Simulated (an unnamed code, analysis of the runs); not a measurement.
# Conductance against twist: 4,4'-biphenylene with direct metal-carbon ends, rings twisted by 0 degrees, between Ag (111) faces with adatoms, and onwards, part 3 of 3

Does the conductance go as the squared cosine of the twist?

unnamed code; DFT PBE, plane waves, PAW; transmission of a junction between electrodes.

So far. Step 8 (Transmission between the leads, twist 60 degree): The transmission at the computed energy nearest the Fermi level is 9.2e-4. The lead's Hamiltonian steps by 75.8 meV, which the program calls too much for a lead. Step 9 (Landauer integrals): The thermopower is 26.4 μV/K. The Lorenz ratio is 1.07, where the Wiedemann-Franz law gives 1. These values rest on a semilocal level alignment and on the mesh across the current. Moving the level by up to 0.1 eV either way gives 20 to 35 μV/K.

### 10. The open system, twist 75 degree

This step: DFT PBE, plane waves, PAW; transmission of a junction between electrodes (unnamed code).

One ring is turned to 75°, with its anchor, and the junction is built anew at the same bond lengths.

Contents of input.yaml:

```yaml
crystal:
  lattice:
    - [8.8034794258, 0.0, 0.0]
    - [4.4017397129, 7.6240368244, 0.0]
    - [0.0, 0.0, 25.4178183644]
  atoms:
    - { symbol: Ag, position: [0.833333333, 0.833333333, 0.0] }
    - { symbol: Ag, position: [0.833333333, 0.166666667, 0.0] }
    - { symbol: Ag, position: [0.833333333, 0.5, 0.0] }
    - { symbol: Ag, position: [0.166666667, 0.833333333, 0.0] }
    - { symbol: Ag, position: [0.166666667, 0.166666667, 0.0] }
    - { symbol: Ag, position: [0.166666667, 0.5, 0.0] }
    - { symbol: Ag, position: [0.5, 0.833333333, 0.0] }
    - { symbol: Ag, position: [0.5, 0.166666667, 0.0] }
    - { symbol: Ag, position: [0.5, 0.5, 0.0] }
    - { symbol: Ag, position: [0.944444444, 0.944444444, 0.094264723] }
    - { symbol: Ag, position: [0.944444444, 0.277777778, 0.094264723] }
    - { symbol: Ag, position: [0.944444444, 0.611111111, 0.094264723] }
    - { symbol: Ag, position: [0.277777778, 0.944444444, 0.094264723] }
    - { symbol: Ag, position: [0.277777778, 0.277777778, 0.094264723] }
    - { symbol: Ag, position: [0.277777778, 0.611111111, 0.094264723] }
    - { symbol: Ag, position: [0.611111111, 0.944444444, 0.094264723] }
    - { symbol: Ag, position: [0.611111111, 0.277777778, 0.094264723] }
    - { symbol: Ag, position: [0.611111111, 0.611111111, 0.094264723] }
    - { symbol: Ag, position: [0.055555556, 0.055555556, 0.188529447] }
    - { symbol: Ag, position: [0.055555556, 0.388888889, 0.188529447] }
    - { symbol: Ag, position: [0.055555556, 0.722222222, 0.188529447] }
    - { symbol: Ag, position: [0.388888889, 0.055555556, 0.188529447] }
    - { symbol: Ag, position: [0.388888889, 0.388888889, 0.188529447] }
    - { symbol: Ag, position: [0.388888889, 0.722222222, 0.188529447] }
    - { symbol: Ag, position: [0.722222222, 0.055555556, 0.188529447] }
    - { symbol: Ag, position: [0.722222222, 0.388888889, 0.188529447] }
    - { symbol: Ag, position: [0.722222222, 0.722222222, 0.188529447] }
    - { symbol: Ag, position: [0.5, 0.5, 0.27619564] }
    - { symbol: C, position: [0.50000151, 0.500000305, 0.360099379] }
    - { symbol: C, position: [0.657821818, 0.428355572, 0.387558969] }
    - { symbol: C, position: [0.657690124, 0.428483331, 0.442545275] }
    - { symbol: C, position: [0.500003183, 0.500000115, 0.471036746] }
    - { symbol: C, position: [0.342315126, 0.571518376, 0.442545659] }
    - { symbol: C, position: [0.342182075, 0.571646174, 0.387559358] }
    - { symbol: C, position: [0.500003655, 0.49999948, 0.52896311] }
    - { symbol: C, position: [0.532721662, 0.617430587, 0.557454633] }
    - { symbol: C, position: [0.532671456, 0.617578149, 0.612440985] }
    - { symbol: C, position: [0.500002878, 0.499999161, 0.639900621] }
    - { symbol: C, position: [0.467335874, 0.382419578, 0.612440613] }
    - { symbol: C, position: [0.467286459, 0.382567623, 0.557454284] }
    - { symbol: H, position: [0.781293979, 0.371940393, 0.366271584] }
    - { symbol: H, position: [0.782532414, 0.370486878, 0.463240531] }
    - { symbol: H, position: [0.217473686, 0.629516642, 0.463241215] }
    - { symbol: H, position: [0.218709184, 0.628062373, 0.366272287] }
    - { symbol: H, position: [0.557053635, 0.711399786, 0.536759404] }
    - { symbol: H, position: [0.557813844, 0.709831928, 0.633728357] }
    - { symbol: H, position: [0.442190491, 0.29016729, 0.633727777] }
    - { symbol: H, position: [0.44295545, 0.288598117, 0.536758762] }
    - { symbol: Ag, position: [0.5, 0.5, 0.72380436] }
    - { symbol: Ag, position: [0.277777778, 0.277777778, 0.811470553] }
    - { symbol: Ag, position: [0.277777778, 0.611111111, 0.811470553] }
    - { symbol: Ag, position: [0.277777778, 0.944444444, 0.811470553] }
    - { symbol: Ag, position: [0.611111111, 0.277777778, 0.811470553] }
    - { symbol: Ag, position: [0.611111111, 0.611111111, 0.811470553] }
    - { symbol: Ag, position: [0.611111111, 0.944444444, 0.811470553] }
    - { symbol: Ag, position: [0.944444444, 0.277777778, 0.811470553] }
    - { symbol: Ag, position: [0.944444444, 0.611111111, 0.811470553] }
    - { symbol: Ag, position: [0.944444444, 0.944444444, 0.811470553] }
    - { symbol: Ag, position: [0.388888889, 0.388888889, 0.905735277] }
    - { symbol: Ag, position: [0.388888889, 0.722222222, 0.905735277] }
    - { symbol: Ag, position: [0.388888889, 0.055555556, 0.905735277] }
    - { symbol: Ag, position: [0.722222222, 0.388888889, 0.905735277] }
    - { symbol: Ag, position: [0.722222222, 0.722222222, 0.905735277] }
    - { symbol: Ag, position: [0.722222222, 0.055555556, 0.905735277] }
    - { symbol: Ag, position: [0.055555556, 0.388888889, 0.905735277] }
    - { symbol: Ag, position: [0.055555556, 0.722222222, 0.905735277] }
    - { symbol: Ag, position: [0.055555556, 0.055555556, 0.905735277] }
kpoints:
  mp_grid: { grid: [4, 4, 1] }
scf:
  occupations: { method: fermi_dirac, width: 0.1 }
hamiltonian:
  xc: pbe
output:
  transmission: { leads: [[58, 8]], e_range: [-1.0, 1.0], de: 0.05, kmesh: [4, 4] }
  dos: { projected: true, e_range: [-5, 4] }
  write_potential: true
  write_density: true
  volumetric_format: npy
```

Started as:

```
$ dft run input.yaml --threads 16 --pin off --max-ram 61440MiB --backend cuda --events-out ev --progress --plain --runs-dir out --max-vram 78GiB
```

Numbers of over 12 decimals in the logs are rounded to 6 here.

Output:

```text
[...]
GPU FFT provider: cuFFT
GPU libraries: cuBLAS 13.8.1, cuFFT 12.4.0, cuSOLVER 12.3.2
[...]
Crystal: 67 atoms, lattice volume = 1705.994 Å³
Basis set: ecut = 420 eV, 33427 PW (Γ)
Bands: 570, of which v1, the nominal top of the filled ones, is band 475 counted from 1 (474 counted from 0)
Symmetry: 1 space group operations
[...]
k-points: 10 of 16 (time reversal used)
[...]
k-point 9: bands = [... 471 lower, 6.1161, 6.3576, 6.3860, 6.4102, 6.4132, 6.4227, 6.5485, 6.5880, ... 91 higher]
--- Transmission ---
  basis      : 583 plane waves across, 32 finite elements along
  points     : 10, standing for a mesh of 4 x 4
  on the GPU : 10 of these points
[...]
channels       : 7.687500e0 a spin
[...]
junction   : crystal 0 to crystal 0, 0.50 to 23.52 Å
    transmission   : 1.263531e-3 a spin
[...]
[key lines of the parts left out:]
SCF converged after 10 iterations
Free energy (F): -359884.743299 eV
Fermi energy:    6.289509 eV
```

Wall time 71 s (1 × NVIDIA GB200 with 16 threads of Arm Neoverse V2, shared host); peak memory 18 GiB.

The transmission at the computed energy nearest the Fermi level is 0.00126. The lead's Hamiltonian steps by 75.8 meV, which the program calls too much for a lead.

### 11. Conductance and thermopower from T(E)

This step: Landauer integrals over the computed T(E), interpolated linearly between its energies (analysis of the runs above).

The thermopower is 26.6 μV/K. The Lorenz ratio is 1.13, where the Wiedemann-Franz law gives 1. These values rest on a semilocal level alignment and on the mesh across the current. Moving the level by up to 0.1 eV either way gives 12 to 38 μV/K.

### 12. Transmission, twist 90 degree

This step: DFT PBE, plane waves, PAW; transmission of a junction between electrodes (unnamed code).

One ring is turned to 90°, with its anchor, and the junction is built anew at the same bond lengths.

Edit input.yaml of step 10 so:

```diff
@@ -34,22 +34,22 @@
     - { symbol: Ag, position: [0.5, 0.5, 0.27619564] }
-    - { symbol: C, position: [0.50000151, 0.500000305, 0.360099379] }
-    - { symbol: C, position: [0.657821818, 0.428355572, 0.387558969] }
-    - { symbol: C, position: [0.657690124, 0.428483331, 0.442545275] }
-    - { symbol: C, position: [0.500003183, 0.500000115, 0.471036746] }
-    - { symbol: C, position: [0.342315126, 0.571518376, 0.442545659] }
-    - { symbol: C, position: [0.342182075, 0.571646174, 0.387559358] }
-    - { symbol: C, position: [0.500003655, 0.49999948, 0.52896311] }
-    - { symbol: C, position: [0.532721662, 0.617430587, 0.557454633] }
-    - { symbol: C, position: [0.532671456, 0.617578149, 0.612440985] }
-    - { symbol: C, position: [0.500002878, 0.499999161, 0.639900621] }
-    - { symbol: C, position: [0.467335874, 0.382419578, 0.612440613] }
-    - { symbol: C, position: [0.467286459, 0.382567623, 0.557454284] }
-    - { symbol: H, position: [0.781293979, 0.371940393, 0.366271584] }
-    - { symbol: H, position: [0.782532414, 0.370486878, 0.463240531] }
-    - { symbol: H, position: [0.217473686, 0.629516642, 0.463241215] }
-    - { symbol: H, position: [0.218709184, 0.628062373, 0.366272287] }
-    - { symbol: H, position: [0.557053635, 0.711399786, 0.536759404] }
-    - { symbol: H, position: [0.557813844, 0.709831928, 0.633728357] }
-    - { symbol: H, position: [0.442190491, 0.29016729, 0.633727777] }
-    - { symbol: H, position: [0.44295545, 0.288598117, 0.536758762] }
+    - { symbol: C, position: [0.500001479, 0.500000541, 0.360099379] }
+    - { symbol: C, position: [0.657821776, 0.428355885, 0.387558972] }
+    - { symbol: C, position: [0.657690062, 0.4284838, 0.442545278] }
+    - { symbol: C, position: [0.50000311, 0.500000663, 0.471036746] }
+    - { symbol: C, position: [0.342315064, 0.571518844, 0.442545656] }
+    - { symbol: C, position: [0.342182033, 0.571646488, 0.387559355] }
+    - { symbol: C, position: [0.50000356, 0.500000191, 0.52896311] }
+    - { symbol: C, position: [0.491622356, 0.640755673, 0.557454622] }
+    - { symbol: C, position: [0.491537144, 0.640905344, 0.612440974] }
+    - { symbol: C, position: [0.500002782, 0.499999786, 0.639900621] }
+    - { symbol: C, position: [0.50847, 0.359093945, 0.612440624] }
+    - { symbol: C, position: [0.508385527, 0.359244209, 0.557454295] }
+    - { symbol: H, position: [0.781293945, 0.371940647, 0.36627159] }
+    - { symbol: H, position: [0.782532344, 0.370487405, 0.463240536] }
+    - { symbol: H, position: [0.217473616, 0.629517169, 0.463241209] }
+    - { symbol: H, position: [0.21870915, 0.628062626, 0.366272282] }
+    - { symbol: H, position: [0.48340588, 0.752836478, 0.536759384] }
+    - { symbol: H, position: [0.484494947, 0.751315115, 0.633728337] }
+    - { symbol: H, position: [0.515509215, 0.248685012, 0.633727796] }
+    - { symbol: H, position: [0.516602971, 0.247163282, 0.536758782] }
     - { symbol: Ag, position: [0.5, 0.5, 0.72380436] }
```

Output:

```text
[...]
GPU FFT provider: cuFFT
GPU libraries: cuBLAS 13.8.1, cuFFT 12.4.0, cuSOLVER 12.3.2
[...]
Crystal: 67 atoms, lattice volume = 1705.994 Å³
Basis set: ecut = 420 eV, 33427 PW (Γ)
Bands: 570, of which v1, the nominal top of the filled ones, is band 475 counted from 1 (474 counted from 0)
Symmetry: 1 space group operations
[...]
k-points: 10 of 16 (time reversal used)
[...]
k-point 9: bands = [... 471 lower, 6.1112, 6.3578, 6.3861, 6.4107, 6.4129, 6.4227, 6.5476, 6.5894, ... 91 higher]
--- Transmission ---
  basis      : 583 plane waves across, 32 finite elements along
  points     : 10, standing for a mesh of 4 x 4
  on the GPU : 10 of these points
[...]
channels       : 7.687500e0 a spin
[...]
junction   : crystal 0 to crystal 0, 0.50 to 23.52 Å
    transmission   : 1.452434e-3 a spin
[...]
[key lines of the parts left out:]
SCF converged after 10 iterations
Free energy (F): -359884.722398 eV
Fermi energy:    6.289491 eV
```

It took 59 s on 1 × NVIDIA GB200 with 16 threads; peak memory 18 GiB.

The transmission at the computed energy nearest the Fermi level is 0.00145. The lead's Hamiltonian steps by 75.7 meV, which the program calls too much for a lead.

### 13. The series together

Times are for 1 × NVIDIA GB200 with 16 threads of Arm Neoverse V2, shared host. The runs compared:

| no. | twist (degree) | transmission at the energy nearest the Fermi level, one spin | step of the lead's Hamiltonian (meV) | channels of the bulk lead, one spin, mean over the mesh | conductance at 300 K (G₀) | time | memory (GiB) |
| --- | --- | --- | --- | --- | --- | --- | --- |
| 1 | 0 | 0.006931 | 75.1 | 7.438 | 0.007218 | 59 s | 18 |
| 2 | 20 | 0.004231 | 75.4 | 7.438 | 0.004416 | 61 s | 18 |
| 3 | 40 | 0.001303 | 75.6 | 7.438 | 0.001302 | 64 s | 18 |
| 4 | 60 | 9.19e-4 | 75.8 | 7.688 | 9.52e-4 | 75 s | 18 |
| 5 | 75 | 0.001264 | 75.8 | 7.688 | 0.001366 | 71 s | 18 |
| 6 | 90 | 0.001452 | 75.7 | 7.688 | 0.001582 | 59 s | 18 |

The runs together. Table of transmission by energy, zero at the Fermi level:

| energy (eV) | 0 | 20 | 40 | 60 | 75 | 90 |
| --- | --- | --- | --- | --- | --- | --- |
| -1.000 | 0.00528 | 0.00495 | 0.0129 | 0.0443 | 1.01 | 0.025 |
| -0.850 | 0.0134 | 0.0104 | 0.0300 | 1.01 | 0.0493 | 0.0441 |
| -0.700 | 0.0395 | 0.0473 | 0.907 | 0.0416 | 0.0431 | 0.0475 |
| -0.550 | 0.925 | 0.244 | 0.0223 | 0.0176 | 0.0250 | 0.0284 |
| -0.450 | 0.0605 | 0.0308 | 0.00778 | 0.0101 | 0.0152 | 0.0175 |
| -0.300 | 0.0179 | 0.0106 | 0.00308 | 0.00408 | 0.00636 | 0.0074 |
| -0.150 | 0.00988 | 0.00604 | 0.00178 | 0.00178 | 0.00270 | 0.00314 |
| 0.000 | 0.00693 | 0.00423 | 0.00130 | 9.2e-4 | 0.00126 | 0.00145 |
| 0.150 | 0.00662 | 0.00386 | 0.00106 | 5.5e-4 | 7.7e-4 | 9.0e-4 |
| 0.300 | 0.00340 | 0.00227 | 8.1e-4 | 3.6e-4 | 3.5e-4 | 3.7e-4 |
| 0.450 | 0.144 | 0.0913 | 0.0181 | 8.8e-4 | 0.00702 | 0.0108 |
| 0.550 | 0.00207 | 0.00146 | 6.2e-4 | 2.4e-4 | 1.5e-4 | 1.3e-4 |
| 0.700 | 0.00193 | 0.00139 | 6.2e-4 | 2.4e-4 | 1.3e-4 | 1.0e-4 |
| 0.850 | 0.00196 | 0.00143 | 6.5e-4 | 2.5e-4 | 1.3e-4 | 9.0e-5 |
| 1.000 | 0.00230 | 0.00167 | 7.6e-4 | 2.9e-4 | 1.4e-4 | 9.5e-5 |

### 14. Conductance and thermopower from T(E)

This step: Landauer integrals over the computed T(E), interpolated linearly between its energies (analysis of the runs above).

T(E) held rigid; rough near sharp steps of T(E). The conductance at 300 K by shift of the leads' level:

| shift of the leads' level (eV) | conductance at 300 K (G₀) |
| --- | --- |
| -0.650 | 0.0415 |
| -0.600 | 0.0353 |
| -0.550 | 0.0288 |
| -0.450 | 0.0178 |
| -0.400 | 0.0136 |
| -0.350 | 0.0103 |
| -0.300 | 0.00771 |
| -0.250 | 0.00576 |
| -0.150 | 0.00328 |
| -0.100 | 0.00252 |
| -0.050 | 0.00197 |
| 0.000 | 0.00158 |
| 0.050 | 0.00143 |
| 0.100 | 0.00136 |
| 0.200 | 7.1e-4 |
| 0.250 | 5.4e-4 |
| 0.300 | 5.6e-4 |
| 0.350 | 0.00115 |
| 0.400 | 0.00318 |
| 0.500 | 0.00265 |
| 0.550 | 6.8e-4 |
| 0.600 | 2.1e-4 |

The thermopower is 25.8 μV/K. The Lorenz ratio is 1.14, where the Wiedemann-Franz law gives 1. These values rest on a semilocal level alignment and on the mesh across the current. Moving the level by up to 0.1 eV either way gives 9.4 to 38 μV/K.

### 15. The trend

This step: linear fit against the squared cosine of the twist (analysis of the runs above).

A straight line in cos²θ tests the law expected of π overlap.

The conductance at 300 K, interpolated from T(E) by cos^2 of the twist angle:

| cos^2 of the twist angle | conductance at 300 K, interpolated from T(E) (G₀) |
| --- | --- |
| 0.000 | 0.00158 |
| 0.067 | 0.00137 |
| 0.250 | 9.5e-4 |
| 0.587 | 0.00130 |
| 0.883 | 0.00442 |
| 1.000 | 0.00722 |

Least-squares line through the conductance at 300 K, interpolated from T(E) (values against cos^2 of the twist angle). The fit:

| slope | intercept | r.m.s. residual | points |
| --- | --- | --- | --- |
| 0.004897 | 5.32e-4 | 0.00128 | 6 |

### 16. Summary of results

* conductance, twist 0°: 0.00722 G₀
* thermopower, twist 0°: 1.64 μV/K
* conductance, twist 20°: 0.00442 G₀
* thermopower, twist 20°: 4.15 μV/K
* conductance, twist 40°: 0.00130 G₀
* thermopower, twist 40°: 10.8 μV/K
* conductance, twist 60°: 9.5e-4 G₀
* thermopower, twist 60°: 26.4 μV/K
* conductance, twist 75°: 0.00137 G₀
* thermopower, twist 75°: 26.6 μV/K
* conductance, twist 90°: 0.00158 G₀
* thermopower, twist 90°: 25.8 μV/K

What this shows: From the flat to the most twisted form the conductance changes by a factor of 4.6. Scaled from the flat form, cos²θ would give 0.0042 at 40° (computed 0.0013), 0.0018 at 60° (computed 9.5e-4) and 4.8e-4 at 75° (computed 0.0014). The conductance does not fall at every step, so π overlap between the rings is not all that carries it. The geometries were built with one ring and its anchor turned and were not relaxed; the contacts and the cell's length stay the same. Semilocal functionals put a molecule's frontier levels too near the Fermi level, so conductances off resonance usually come out too high. The energy step of 0.05 eV was too wide for the program's own thermal average, so the values at 300 K come from a linear interpolation of T(E) and are rough where T(E) is steep. The mesh of 4 × 4 points across the current is coarse: where the lead's channel count steps, T(E) can show bumps that belong to the mesh. Transport is coherent and elastic here: the atoms are frozen, so scattering by vibrations plays no part. In 6 runs the program finds the step of the lead's Hamiltonian too large, so longer leads may change the transmission. A cell with an odd number of electrons ran without spin; a level of the scatterer near the Fermi level could split if spin were allowed.

[Logs are printed without paths, hosts, clocks, repeated set-up lines and the standing remarks that a program may print on its own settings, such as how far it seeks lower states.]

[Hosts, paths, dates, database ids (printed as entryN), source tags and the programs' standing remarks are cut or masked in the printed files.]
